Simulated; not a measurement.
# The perfect GaP wire along [110], 36 atoms a period, H-terminated, part 2 of 2

Wanted: the relaxed geometry and the bands of the GaP wire along [110], 36 atoms a period, H-terminated.

DFT PBE, plane waves, PAW; relaxation of a wire's period; PAW set soft_1 (the session's first sound run).

So far. Step 2 (Relaxing the period): The cell's length comes to 3.985 Å with spin left out.

## Step 3: Bands of the perfect wire

This step: DFT PBE, plane waves, PAW; bands of a perfect wire; PAW set soft_1.

At the relaxed period the bands are computed along the axis; those that cross an energy going forward count the channels that a perfect wire would open there.

File input.yaml:

```yaml
crystal:
  lattice:
    - [23.69, 0.0, 0.0]
    - [0.0, 23.017, 0.0]
    - [0.0, 0.0, 3.9854509325]
  atoms:
    - { symbol: H, position: [0.199620994, 0.39716701, 0.0] }
    - { symbol: Ga, position: [0.239571192, 0.451541367, 0.0] }
    - { symbol: P, position: [0.409583722, 0.207964279, 0.0] }
    - { symbol: P, position: [0.41266513, 0.374211489, 0.0] }
    - { symbol: H, position: [0.430948693, 0.857395327, 0.0] }
    - { symbol: H, position: [0.445093957, 0.158069765, 0.0] }
    - { symbol: Ga, position: [0.472809943, 0.290501187, 0.0] }
    - { symbol: Ga, position: [0.470445231, 0.46035009, 0.0] }
    - { symbol: P, position: [0.639404699, 0.210282411, 0.0] }
    - { symbol: P, position: [0.642642008, 0.370307183, 0.0] }
    - { symbol: H, position: [0.671618928, 0.157924879, 0.0] }
    - { symbol: Ga, position: [0.707375001, 0.28839634, 0.0] }
    - { symbol: Ga, position: [0.698460233, 0.455239057, 0.0] }
    - { symbol: H, position: [0.858498061, 0.540830069, 0.172827506] }
    - { symbol: H, position: [0.264482468, 0.288706908, 0.235636952] }
    - { symbol: H, position: [0.149206719, 0.540953087, 0.264300891] }
    - { symbol: H, position: [0.742402334, 0.28909523, 0.324368876] }
    - { symbol: P, position: [0.304527433, 0.288271423, 0.5] }
    - { symbol: P, position: [0.295679895, 0.629470572, 0.5] }
    - { symbol: P, position: [0.295662574, 0.459460806, 0.5] }
    - { symbol: H, position: [0.312689675, 0.143454787, 0.5] }
    - { symbol: H, position: [0.313781362, 0.771799563, 0.5] }
    - { symbol: Ga, position: [0.354285135, 0.195966689, 0.5] }
    - { symbol: Ga, position: [0.357353369, 0.379163749, 0.5] }
    - { symbol: Ga, position: [0.353457916, 0.545450424, 0.5] }
    - { symbol: Ga, position: [0.35222624, 0.716445136, 0.5] }
    - { symbol: P, position: [0.527866209, 0.288114436, 0.5] }
    - { symbol: P, position: [0.525051387, 0.626429468, 0.5] }
    - { symbol: P, position: [0.526659914, 0.45745287, 0.5] }
    - { symbol: P, position: [0.522214202, 0.792517343, 0.5] }
    - { symbol: H, position: [0.543816282, 0.145483481, 0.5] }
    - { symbol: H, position: [0.558932967, 0.841577973, 0.5] }
    - { symbol: Ga, position: [0.583713848, 0.200232304, 0.5] }
    - { symbol: Ga, position: [0.586898869, 0.372913839, 0.5] }
    - { symbol: Ga, position: [0.584099888, 0.54225457, 0.5] }
    - { symbol: Ga, position: [0.582109075, 0.710552848, 0.5] }
    - { symbol: P, position: [0.756847164, 0.619097519, 0.5] }
    - { symbol: P, position: [0.754780263, 0.462518741, 0.5] }
    - { symbol: H, position: [0.787963924, 0.672102902, 0.5] }
    - { symbol: H, position: [0.785463167, 0.409296052, 0.5] }
    - { symbol: Ga, position: [0.824474799, 0.539023678, 0.5] }
    - { symbol: H, position: [0.742402334, 0.28909523, 0.675631124] }
    - { symbol: H, position: [0.149206719, 0.540953087, 0.735699109] }
    - { symbol: H, position: [0.264482468, 0.288706908, 0.764363048] }
    - { symbol: H, position: [0.858498061, 0.540830069, 0.827172494] }
    - { symbol: P, position: [0.189303312, 0.542516422, 0.0] }
    - { symbol: H, position: [0.195254555, 0.685484421, 0.0] }
    - { symbol: Ga, position: [0.239706864, 0.635349296, 0.0] }
    - { symbol: P, position: [0.410338724, 0.543601818, 0.0] }
    - { symbol: P, position: [0.409675314, 0.712915845, 0.0] }
    - { symbol: Ga, position: [0.467499913, 0.629316239, 0.0] }
    - { symbol: Ga, position: [0.464650562, 0.799034962, 0.0] }
    - { symbol: P, position: [0.64095545, 0.541301601, 0.0] }
    - { symbol: P, position: [0.639018574, 0.706216346, 0.0] }
    - { symbol: H, position: [0.673331011, 0.757079059, 0.0] }
    - { symbol: Ga, position: [0.701004839, 0.623588342, 0.0] }
kpoints:
  mp_grid: { grid: [1, 1, 21] }
  band_path: { path: ["Γ", Z], npoints: 90 }
scf:
  occupations: { method: fermi_dirac, width: 0.05 }
hamiltonian:
  xc: pbe
  pseudopotentials: { kind: paw, paw: { folder: soft_1 } }
output:
  dos: { e_range: [-5, 4] }
  write_potential: true
  write_density: true
  volumetric_format: npy
```

Run with:

```bash
dft run input.yaml --threads 16 --pin off --max-ram 61440MiB --backend cuda --events-out ev --progress --plain --runs-dir out --max-vram 78GiB
```

Numbers of over 12 decimals in the logs are rounded to 6 here.

Log:

```text
[...]
Crystal: 56 atoms, lattice volume = 2173.158 Å³
Basis set: ecut = 420 eV, 42611 PW (Γ)
Bands: 228, of which v1, the nominal top of the filled ones, is band 172 counted from 1 (171 counted from 0)
Symmetry: 2 space group operations
[...]
k-points: 11 of 21
[...]
SCF iter   1: F=—  HF=-82032.611634 eV  |F-HF|=—  |Δ(HF+E_count)|=         —  Δρ=3.85e-2  dr2=3.23e1  ethr=3.10e-3  ⟨swp⟩=9.3  Hψ=12943  notcnv=0  defer=164
[...]
SCF iter   6: F=—  HF=-82023.143359 eV  |F-HF|=—  |Δ(HF+E_count)|=   1.23e-2  Δρ=5.00e-4  dr2=1.72e-2  ethr=2.94e-5  ⟨swp⟩=2.8  Hψ=2642  notcnv=0  defer=429
[...]
SCF iter  11: F=—  HF=-82023.144553 eV  |F-HF|=—  |Δ(HF+E_count)|=   3.14e-7  Δρ=5.21e-6  dr2=8.09e-7  ethr=5.11e-9  ⟨swp⟩=2.0  Hψ=2585  notcnv=0  defer=430
[...]
SCF iter  13: F=-82023.144554 eV  HF=-82023.144554 eV  |F-HF|=8.82e-9  |Δ(HF+E_count)|=   9.68e-8  Δρ=8.04e-7  dr2=2.04e-8  ethr=2.91e-11  ⟨swp⟩=17.5  Hψ=13902  notcnv=0
SCF 1 converged in 13 iterations: F = -82023.144554 eV  dr2 = 2.04e-8
[...]
NSCF: frozen V_eff on 91 k-points
[...]
SCF converged after 13 iterations
[...]
```

The job ended after 22 s (1 × NVIDIA GB200 with 16 threads of Arm Neoverse V2, shared host; peak memory 3.1 GiB).

This step gave:

| Property | Result |
| --- | --- |
| energy at zero smearing | -82023.1429 eV |
| band gap | 0.2725 eV |

The electronic bands at the labelled points (eV, zero at the Fermi level; v1 is the highest filled band, c1 the lowest empty one):

| point | v4 | v3 | v2 | v1 | c1 | c2 | c3 | c4 |
| --- | --- | --- | --- | --- | --- | --- | --- | --- |
| Γ | -1.93 | -1.88 | -0.45 | -0.13 | 0.14 | 0.26 | 0.29 | 0.32 |
| halfway | -2.43 | -2.20 | -1.89 | -1.57 | 0.93 | 1.13 | 1.17 | 1.22 |
| Z | -2.74 | -2.59 | -2.55 | -2.29 | 0.40 | 0.57 | 0.89 | 0.91 |

The gap is 0.272 eV, with spin left out.

On this path the gap is direct, 0.27 eV, with the valence top at Γ and the conduction bottom at Γ.

## Step 4: Levels at the same atoms, cutoff 500 eV, k-mesh 1×1×16

This step: DFT r2SCAN, plane waves, PAW; bands of a perfect wire at the PBE geometry; PAW set soft_1.

The atoms stay at the PBE geometry and the functional changes. r2SCAN also reads the kinetic-energy density; it often gives larger moments and wider gaps than PBE, at a higher cost. Against the first PBE run of this kind, the cutoff is 500 eV against 420 and the mesh along the wire has 16 points against 21.

Changes to input.yaml since step 3:

```diff
@@ -63,3 +63,3 @@
 kpoints:
-  mp_grid: { grid: [1, 1, 21] }
+  mp_grid: { grid: [1, 1, 16] }
   band_path: { path: ["Γ", Z], npoints: 90 }
@@ -68,8 +68,3 @@
 hamiltonian:
-  xc: pbe
+  xc: r2scan
   pseudopotentials: { kind: paw, paw: { folder: soft_1 } }
-output:
-  dos: { e_range: [-5, 4] }
-  write_potential: true
-  write_density: true
-  volumetric_format: npy
```

Log:

```text
[...]
Crystal: 56 atoms, lattice volume = 2173.158 Å³
Basis set: ecut = 500 eV, 55227 PW (Γ), exchange–correlation on 720×720×120 points (64 copies of the dense FFT grid, shifted against one another)
Bands: 228, of which v1, the nominal top of the filled ones, is band 172 counted from 1 (171 counted from 0)
Symmetry: 2 space group operations
[...]
k-points: 9 of 16
[...]
SCF iter   1: F=—  HF=-82225.197105 eV  |F-HF|=—  |Δ(HF+E_count)|=         —  Δρ=3.83e-2  dr2=2.91e1  dr2_τ=4.73e-1  ethr=3.10e-3  ⟨swp⟩=8.8  Hψ=10786  notcnv=0  defer=164
[...]
SCF iter   6: F=—  HF=-82220.230819 eV  |F-HF|=—  |Δ(HF+E_count)|=   9.95e-4  Δρ=2.86e-4  dr2=1.86e-3  dr2_τ=7.43e-5  ethr=1.07e-5  ⟨swp⟩=2.6  Hψ=2818  notcnv=0  defer=375
[...]
SCF iter  10: F=—  HF=-82220.234674 eV  |F-HF|=—  |Δ(HF+E_count)|=   6.56e-6  Δρ=4.34e-6  dr2=2.25e-6  dr2_τ=1.34e-8  ethr=2.03e-9  ⟨swp⟩=2.2  Hψ=2758  notcnv=0  defer=375
[...]
SCF iter  12: F=-82220.234674 eV  HF=-82220.234674 eV  |F-HF|=2.06e-8  |Δ(HF+E_count)|=   4.69e-8  Δρ=8.24e-7  dr2=2.04e-8  dr2_τ=3.94e-10  ethr=2.91e-11  ⟨swp⟩=17.2  Hψ=10572  notcnv=0
SCF 1 converged in 12 iterations: F = -82220.234674 eV  dr2 = 2.04e-8
[...]
SCF converged after 12 iterations
[...]
```

Run time: 29 s. Hardware: 1 × NVIDIA GB200 with 16 threads; peak memory 4.5 GiB; 6 min of CPU time.

Numbers from this step:

- energy at zero smearing: -82220.2342 eV
- band gap: 0.4259 eV

The electronic bands at the labelled points (eV, zero at the Fermi level; v1 is the highest filled band, c1 the lowest empty one):

| point | v4 | v3 | v2 | v1 | c1 | c2 | c3 | c4 |
| --- | --- | --- | --- | --- | --- | --- | --- | --- |
| Γ | -2.11 | -2.07 | -0.56 | -0.21 | 0.21 | 0.37 | 0.41 | 0.47 |
| halfway | -2.64 | -2.40 | -2.05 | -1.71 | 1.05 | 1.27 | 1.30 | 1.38 |
| Z | -2.97 | -2.79 | -2.76 | -2.46 | 0.47 | 0.68 | 1.01 | 1.02 |

The gap is 0.426 eV, against 0.272 eV under PBE at the relaxed period.

## Step 5: Strain along the wire, period over the relaxed period 1.1, k-mesh 1×1×14

This step: DFT PBE, plane waves, PAW; relaxation at a fixed period; PAW set soft_1.

The period is set to 1.1 times the relaxed one and the atoms relax within it: strain changes bond lengths and angles, which shifts the bands against each other. Against the first PBE run of this kind, the mesh along the wire has 14 points against 21.

The cell differs from the one that the last finished run ended in (c 3.985 → 4.384 Å).

Changes to input.yaml since step 4:

```diff
@@ -4,3 +4,3 @@
     - [0.0, 23.017, 0.0]
-    - [0.0, 0.0, 3.9854509325]
+    - [0.0, 0.0, 4.3839960258]
   atoms:
@@ -63,3 +63,3 @@
 kpoints:
-  mp_grid: { grid: [1, 1, 16] }
+  mp_grid: { grid: [1, 1, 14] }
   band_path: { path: ["Γ", Z], npoints: 90 }
@@ -68,3 +68,8 @@
 hamiltonian:
-  xc: r2scan
+  xc: pbe
   pseudopotentials: { kind: paw, paw: { folder: soft_1 } }
+relax:
+  max_steps: 40
+  f_tol: 0.02
+output:
+  stress: true
```

Log:

```text
Warning: output.stress: scf.convergence.dr2_threshold = 1e-7 eV (the SCF's general default) is looser than the 5.6e-9 eV advised for a printed stress (1e-10 eV for each atom of the cell: 56). What an SCF threshold leaves in a stress goes as its square root, and in the free energy as the threshold itself, and one threshold admits the most on a small cell: [figures from the program's tests cut] Every solve of this run answers to scf.convergence.dr2_threshold,  [...]
[...]
Crystal: 56 atoms, lattice volume = 2390.473 Å³
Basis set: ecut = 420 eV, 46845 PW (Γ), exchange–correlation on 320×320×60 points (8 copies of the dense FFT grid, shifted against one another)
Bands: 228, of which v1, the nominal top of the filled ones, is band 172 counted from 1 (171 counted from 0)
Symmetry: 2 space group operations
[...]
k-points: 8 of 14
[...]
SCF iter   1: F=—  HF=-82028.861845 eV  |F-HF|=—  |Δ(HF+E_count)|=         —  Δρ=3.56e-2  dr2=3.26e1  ethr=3.10e-3  ⟨swp⟩=8.6  Hψ=9287  notcnv=0  defer=112
[...]
SCF iter   3: F=—  HF=-82019.789139 eV  |F-HF|=—  |Δ(HF+E_count)|=    1.05e0  Δρ=3.81e-3  dr2=1.13e0  ethr=2.63e-3  ⟨swp⟩=4.0  Hψ=3654  notcnv=0  defer=339
[...]
SCF iter  10: F=-82019.547568 eV  HF=-82019.547563 eV  |F-HF|=4.53e-6  |Δ(HF+E_count)|=   1.46e-5  Δρ=1.63e-5  dr2=6.65e-6  ethr=2.91e-9  ⟨swp⟩=5.0  Hψ=5404  notcnv=0
SCF 1 converged in 10 iterations: F = -82019.547568 eV  dr2 = 6.65e-6
[...]
relax step   1: F+E_penalty+E_count = -82019.54756766 eV  Δ(F+E_penalty+E_count) = +0.000e0 eV  max|allowed force component| = 1.192e0 eV/Å  Δτ_max = 0.0000 Å  (10 SCF iters, dr2 threshold 1.00e-5 eV, accepted)
[...]
SCF 2 converged in 8 iterations: F = -82020.406423 eV  dr2 = 1.25e-5
relax step   2: F+E_penalty+E_count = -82020.40642324 eV  Δ(F+E_penalty+E_count) = -8.589e-1 eV  max|allowed force component| = 8.422e-1 eV/Å  Δτ_max = 0.1943 Å  (8 SCF iters, dr2 threshold 8.89e-5 eV, accepted)
[...]
SCF 3 converged in 7 iterations: F = -82020.552339 eV  dr2 = 3.90e-5
relax step   3: F+E_penalty+E_count = -82020.55233895 eV  Δ(F+E_penalty+E_count) = -1.459e-1 eV  max|allowed force component| = 8.611e-2 eV/Å  Δτ_max = 0.1915 Å  (7 SCF iters, dr2 threshold 4.43e-5 eV, accepted)
[...]
relax step   4: F+E_penalty+E_count = -82020.56350980 eV  Δ(F+E_penalty+E_count) = -1.117e-2 eV  max|allowed force component| = 4.344e-2 eV/Å  Δτ_max = 0.0329 Å  (8 SCF iters, dr2 threshold 4.63e-7 eV, accepted)
[...]
SCF 5 converged in 8 iterations: F = -82020.565286 eV  dr2 = 3.61e-8
relax step   5: F+E_penalty+E_count = -82020.56528585 eV  Δ(F+E_penalty+E_count) = -1.776e-3 eV  max|allowed force component| = 1.875e-2 eV/Å  Δτ_max = 0.0210 Å  (8 SCF iters, accepted)
[...]
SCF converged after 8 iterations
[...]
--- Relaxed structure (5 steps of the walk, 5 accepted, 0 SCFs on fresh bases) ---
  F+E_penalty+E_count = -82020.56528585 eV   max|allowed force component| = 1.875e-2 eV/Å
  atoms:
    - { symbol: H, position: [0.213650, 0.396467, 0] }
    - { symbol: Ga, position: [0.252389, 0.451823, 0] }
    - { symbol: P, position: [0.412510, 0.206991, 0] }
    - { symbol: P, position: [0.415103, 0.374132, 0] }
    - { symbol: H, position: [0.436268, 0.858481, 0] }
    - { symbol: H, position: [0.450204, 0.158769, 0] }
    - { symbol: Ga, position: [0.474860, 0.290015, 0] }
    - { symbol: Ga, position: [0.472877, 0.460164, 0] }
    - { symbol: P, position: [0.631444, 0.210563, 0] }
    - { symbol: P, position: [0.634197, 0.370432, 0] }
    - { symbol: H, position: [0.664621, 0.158782, 0] }
    - { symbol: Ga, position: [0.699822, 0.288684, 0] }
    - { symbol: Ga, position: [0.689908, 0.455696, 0] }
    - { symbol: H, position: [0.842478, 0.540419, 0.189877] }
    - { symbol: H, position: [0.273535, 0.288206, 0.256502] }
    - { symbol: H, position: [0.162438, 0.541260, 0.243592] }
    - { symbol: H, position: [0.732184, 0.289615, 0.308638] }
    - { symbol: P, position: [0.313104, 0.287873, 0.5] }
    - { symbol: P, position: [0.303074, 0.629459, 0.5] }
    - { symbol: P, position: [0.303199, 0.459381, 0.5] }
    - { symbol: H, position: [0.322145, 0.141787, 0.5] }
    - { symbol: H, position: [0.323648, 0.773350, 0.5] }
    - { symbol: Ga, position: [0.362401, 0.195537, 0.5] }
    - { symbol: Ga, position: [0.365570, 0.379255, 0.5] }
    - { symbol: Ga, position: [0.361094, 0.545287, 0.5] }
    - { symbol: Ga, position: [0.359472, 0.716075, 0.5] }
    - { symbol: P, position: [0.524396, 0.288306, 0.5] }
    - { symbol: P, position: [0.521964, 0.626506, 0.5] }
    - { symbol: P, position: [0.523631, 0.457373, 0.5] }
    - { symbol: P, position: [0.519433, 0.792505, 0.5] }
    - { symbol: H, position: [0.543383, 0.144681, 0.5] }
    - { symbol: H, position: [0.557505, 0.840535, 0.5] }
    - { symbol: Ga, position: [0.580779, 0.201409, 0.5] }
    - { symbol: Ga, position: [0.583822, 0.372808, 0.5] }
    - { symbol: Ga, position: [0.580959, 0.542357, 0.5] }
    - { symbol: Ga, position: [0.579530, 0.710479, 0.5] }
    - { symbol: P, position: [0.743265, 0.619501, 0.5] }
    - { symbol: P, position: [0.740834, 0.462263, 0.5] }
    - { symbol: H, position: [0.776399, 0.671261, 0.5] }
    - { symbol: H, position: [0.772896, 0.409845, 0.5] }
    - { symbol: Ga, position: [0.811005, 0.539049, 0.5] }
    - { symbol: H, position: [0.732184, 0.289615, 0.691362] }
    - { symbol: H, position: [0.162438, 0.541260, 0.756408] }
    - { symbol: H, position: [0.273535, 0.288206, 0.743498] }
    - { symbol: H, position: [0.842478, 0.540419, 0.810123] }
    - { symbol: P, position: [0.202008, 0.542687, 0] }
    - { symbol: H, position: [0.209266, 0.686923, 0] }
    - { symbol: Ga, position: [0.252184, 0.635294, 0] }
    - { symbol: P, position: [0.412514, 0.543467, 0] }
    - { symbol: P, position: [0.411706, 0.712795, 0] }
    - { symbol: Ga, position: [0.469790, 0.629134, 0] }
    - { symbol: Ga, position: [0.467226, 0.798425, 0] }
    - { symbol: P, position: [0.632436, 0.541624, 0] }
    - { symbol: P, position: [0.631014, 0.706655, 0] }
    - { symbol: H, position: [0.667162, 0.756231, 0] }
    - { symbol: Ga, position: [0.692774, 0.623858, 0] }
```

Run time: 27 s. Hardware: 1 × NVIDIA GB200 with 16 threads; peak memory 2 GiB.

Relaxation path:

| step | energy less that of the first step (eV) | largest force component (eV/Å) |
| --- | --- | --- |
| 1 | 0.0000 | 1.1924 |
| 2 | -0.8589 | 0.8422 |
| 3 | -1.0048 | 0.0861 |
| 4 | -1.0159 | 0.0434 |
| 5 | -1.0177 | 0.0188 |

Forces are held to the 2 operations that the run works with; a distortion that breaks them can't arise in this run.

The atoms that moved most (Å):

| atom | dx | dy | dz | length |
| --- | --- | --- | --- | --- |
| H14 | -0.380 | -0.009 | 0.075 | 0.387 |
| H45 | -0.380 | -0.009 | -0.075 | 0.387 |
| H47 | 0.332 | 0.033 | 0.000 | 0.334 |
| H1 | 0.332 | -0.016 | 0.000 | 0.333 |
| P38 | -0.330 | -0.006 | 0.000 | 0.330 |
| H43 | 0.313 | 0.007 | 0.091 | 0.326 |
| H16 | 0.313 | 0.007 | -0.091 | 0.326 |
| P37 | -0.322 | 0.009 | 0.000 | 0.322 |

This step gave:

| Property | Result |
| --- | --- |
| energy at zero smearing | -82020.5616 eV |
| band gap | 0.1924 eV |

Electronic bands along the path, in eV, zero at the Fermi level; v1 is the highest filled band, c1 the lowest empty one:

| point | v4 | v3 | v2 | v1 | c1 | c2 | c3 | c4 |
| --- | --- | --- | --- | --- | --- | --- | --- | --- |
| Γ | -0.90 | -0.86 | -0.26 | -0.10 | 0.09 | 0.29 | 0.36 | 0.44 |
| halfway | -1.26 | -1.09 | -0.86 | -0.64 | 1.78 | 2.00 | 2.05 | 2.10 |
| Z | -1.62 | -1.40 | -1.22 | -1.12 | 1.64 | 1.66 | 2.01 | 2.09 |

The gap is 0.192 eV, against 0.272 eV under PBE at the relaxed period.

## Step 6: Strain along the wire, period over the relaxed period 0.94, k-mesh 1×1×17

The period is set to 0.94 times the relaxed one and the atoms relax within it: strain changes bond lengths and angles, which shifts the bands against each other. Against the first PBE run of this kind, the mesh along the wire has 17 points against 21.

The cell differs from the one that the last finished run ended in (c 4.384 → 3.746 Å).

Changes to input.yaml since step 5:

```diff
@@ -4,3 +4,3 @@
     - [0.0, 23.017, 0.0]
-    - [0.0, 0.0, 4.3839960258]
+    - [0.0, 0.0, 3.7463238766]
   atoms:
@@ -63,3 +63,3 @@
 kpoints:
-  mp_grid: { grid: [1, 1, 14] }
+  mp_grid: { grid: [1, 1, 17] }
   band_path: { path: ["Γ", Z], npoints: 90 }
```

Log:

```text
[...]
Crystal: 56 atoms, lattice volume = 2042.768 Å³
Basis set: ecut = 420 eV, 39987 PW (Γ), exchange–correlation on 320×320×54 points (8 copies of the dense FFT grid, shifted against one another)
Bands: 228, of which v1, the nominal top of the filled ones, is band 172 counted from 1 (171 counted from 0)
Symmetry: 2 space group operations
[...]
k-points: 9 of 17
[...]
- { symbol: P, position: [0.409545, 0.543495, 5.652924579488591e-19] }
    - { symbol: P, position: [0.408890, 0.713132, 5.590594461838286e-19] }
    - { symbol: Ga, position: [0.465950, 0.629293, 1.0956555667919225e-18] }
    - { symbol: Ga, position: [0.462792, 0.799673, 1.3125116758965453e-18] }
    - { symbol: P, position: [0.646136, 0.541635, -3.629424074006325e-18] }
    - { symbol: P, position: [0.643656, 0.706530, -3.247837364398804e-18] }
    - { symbol: H, position: [0.676778, 0.758189, -2.4123350033924853e-18] }
    - { symbol: Ga, position: [0.705422, 0.624178, -3.09339705972505e-18] }
[key lines of the parts left out:]
SCF converged after 9 iterations
```

Wall time 28 s (1 × NVIDIA GB200 with 16 threads); peak memory 1.8 GiB.

Step by step:

| step | energy less that of the first step (eV) | largest force component (eV/Å) |
| --- | --- | --- |
| 1 | 0.0000 | 1.1514 |
| 2 | -0.5607 | 0.6911 |
| 3 | -0.6573 | 0.1732 |
| 4 | -0.6624 | 0.0307 |
| 5 | -0.6632 | 0.0096 |

The run keeps the 2 symmetry operations that it works with, so distortions that break them were not tested.

The atoms that moved most (Å):

| atom | dx | dy | dz | length |
| --- | --- | --- | --- | --- |
| H14 | 0.257 | 0.007 | -0.015 | 0.257 |
| H45 | 0.257 | 0.007 | 0.015 | 0.257 |
| P37 | 0.191 | 0.006 | 0.000 | 0.191 |
| P38 | 0.191 | 0.012 | 0.000 | 0.191 |
| H1 | -0.184 | 0.002 | 0.000 | 0.184 |
| H47 | -0.177 | -0.014 | 0.000 | 0.177 |
| H16 | -0.171 | 0.003 | 0.045 | 0.177 |
| H43 | -0.171 | 0.003 | -0.045 | 0.177 |

Numbers from this step:

| Quantity | Value |
| --- | --- |
| energy at zero smearing | -82021.9059 eV |
| band gap | 0 eV |

Bands cross the Fermi level, where there was a gap of 0.272 eV under PBE at the relaxed period.

## Step 7: Results

| Quantity | Value |
| --- | --- |
| cell length, PBE | 3.985 Å |
| gap, PBE | 0.272 eV |
| gap, r2SCAN | 0.426 eV |
| gap, period scaled by 1.1 | 0.192 eV |
| gap, period scaled by 0.94 | none |

In words: Under PBE the cell's length is 3.99 Å, and a gap of 0.27 eV makes it a semiconductor. At the relaxed period the wire is gapped under every functional, from 0.27 eV (PBE) to 0.43 eV (r2SCAN). Weak screening in one dimension makes quasiparticle gaps larger than the semilocal gaps, as a rule. Strain matters: under PBE the gap goes from 0.27 eV to 0 eV at 0.94 times the period and 0.192 eV at 1.1 times the period. Where the gap is under about 0.35 eV, the smearing of 0.05 eV partly fills the band edges in the SCF. Plain hydrogen on a compound's surface is a simple closure: it may leave surface states, and facets that end in unlike atoms put a field across the wire, both of which shrink the gap.

[Logs are printed without paths, hosts, clocks, repeated set-up lines and the standing remarks that a program may print on its own settings, such as how far it seeks lower states.]

[Hosts, paths, dates, database ids (printed as entryN), source tags and the programs' standing remarks are cut or masked in the printed files.]
